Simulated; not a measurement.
Entries from a set of simulations; values are calculated unless marked as measured.

```xyz
5
Lattice="4.675 0.000 0.000 0.000 4.675 0.000 0.000 0.000 4.675" Properties=species:S:1:pos:R:3 pbc="T T T" subject="SrRhS3: relaxing a made-up structure" method="DFT, PBEsol, plane-wave PAW, files of the set soft_1, scalar-relativistic, no spin, cell and ions relaxed at zero pressure; PAW set soft_1 (and 1 further level or step)" program="unnamed code" settings_of_one_run="cutoff 420 eV, 6×6×6 k-mesh, Fermi-Dirac occupations, smearing width 0.05 eV, PAW set soft 1" cost="2 runs, 7.8 s in all on 4 threads of Intel Xeon Platinum 8375C at 2.90GHz (Ice Lake), shared host (the runs of this entry)" notes="This run has no spin polarisation although its electron count is odd. Bands cross the Fermi level, so it is a metal or semimetal at this level. The electron count is odd, which forces that without spin polarisation or a larger cell. The runs have no spin, and magnetism wasn’t tested." space_group_relaxed="Pm-3m" conventional_cell="a = 4.675, b = 4.675, c = 4.675 Å; α = 90.0°, β = 90.0°, γ = 90.0°" volume_per_atom="20.43 Å³ (guess 21.90)"
Rh    2.337    2.337    2.337
Sr    0.000    0.000    0.000
S     0.000    2.337    2.337
S     2.337    0.000    2.337
S     2.337    2.337    0.000
```

[Logs are printed without paths, hosts, clocks, repeated set-up lines and the standing remarks that a program may print on its own settings, such as how far it seeks lower states.]

[Hosts, paths, dates, database ids (printed as entryN), source tags and the programs' standing remarks are cut or masked in the printed files.]
